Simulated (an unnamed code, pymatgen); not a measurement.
## Indexing a powder pattern

A single-phase powder gives the lines below with Co Kα1 X-rays, λ = 1.78896 Å. It contains V and Sc.

Simulated with pymatgen: kinematic powder X-ray diffraction, neutral independent atoms without anomalous dispersion, Lorentz-polarisation factor of an unpolarised beam without monochromator; isotropic B of 0.68 Å² (V) and 0.56 Å² (Sc). Listed are lines of intensity 1 or more between 10° and 150°.

```
 2θ (°)      I
 43.752  100.0
 63.598   14.5
 80.386   27.3
 96.353    8.9
112.850   15.4
131.758    5.9
```

Find the lattice, the cell and the symmetry.

Take 1/d² = (2 sin θ/λ)² for each line. The values are whole multiples N of one number, 0.086760 Å⁻², so the metric is cubic with N = h² + k² + l².

```
 2θ (°)  1/d² (Å⁻²)   N  hkl  a = d√N (Å)
 43.752     0.17352   2  110       3.3950
 63.598     0.34704   4  200       3.3950
 80.386     0.52056   6  211       3.3950
 96.353     0.69408   8  220       3.3950
112.850     0.86760  10  310       3.3950
131.758     1.04112  12  222       3.3950
```

All N are even and halving them leaves only sums of three squares within this list, so a primitive cell with a/√2 also fits these positions; the density or a line at N = 14 decides.

Cell: a = 3.3950 Å; volume 39.1 Å³.

A caution: the listed lines alone also index on a primitive cell 2 times smaller. The lines that need the cell above are too weak to be listed or lie outside the range, so it follows only from the chemistry or from better data.

In the true cell: In the true structure no condition holds for general hkl: the lattice is primitive. The space group sets no further condition on zones or rows. Absences alone leave P23, Pm-3, P432, P-43m and Pm-3m; intensities must choose among them. The listed lines don't settle it: they also obey conditions that the true group lacks (for one, hkl: h+k+l=2n), since the lines that break them are weak, overlapped or out of range. Groups such as I23, I2_13, Im-3, I432, I-43m, Im-3m, Pn-3n and P-43n, each with conditions of its own, can't be excluded from this list.

The lines alone don't give the cell's content. In the model, 1 formula unit of ScV fills the cell, 19.6 Å³ a site, density 4.07 g/cm³.

The structure behind the pattern is ScV in Pm-3m (no. 221):

| site | atom | x | y | z |
| --- | --- | --- | --- | --- |
| 1a | V | 0 | 0 | 0 |
| 1b | Sc | 1/2 | 1/2 | 1/2 |

The structure is made up (other elements in a known structure type) and was relaxed with DFT (PBE) in that symmetry; it need not be stable.

Wall times of the underlying runs (ScV), all on 4 threads of Arm Neoverse V1, shared host:

| program | run | level | atoms | k-mesh | cutoff | wall time |
| --- | --- | --- | --- | --- | --- | --- |
| pymatgen | X-ray powder pattern | – | – | – | – | 1.7 s |
| unnamed code | cell relaxation | PBE, spin-polarised | 2 | 8×8×8 | 420 eV | 7.1 s |

[Logs are printed without paths, hosts, clocks, repeated set-up lines and the standing remarks that a program may print on its own settings, such as how far it seeks lower states.]

[A formula made up here can match a known compound.]
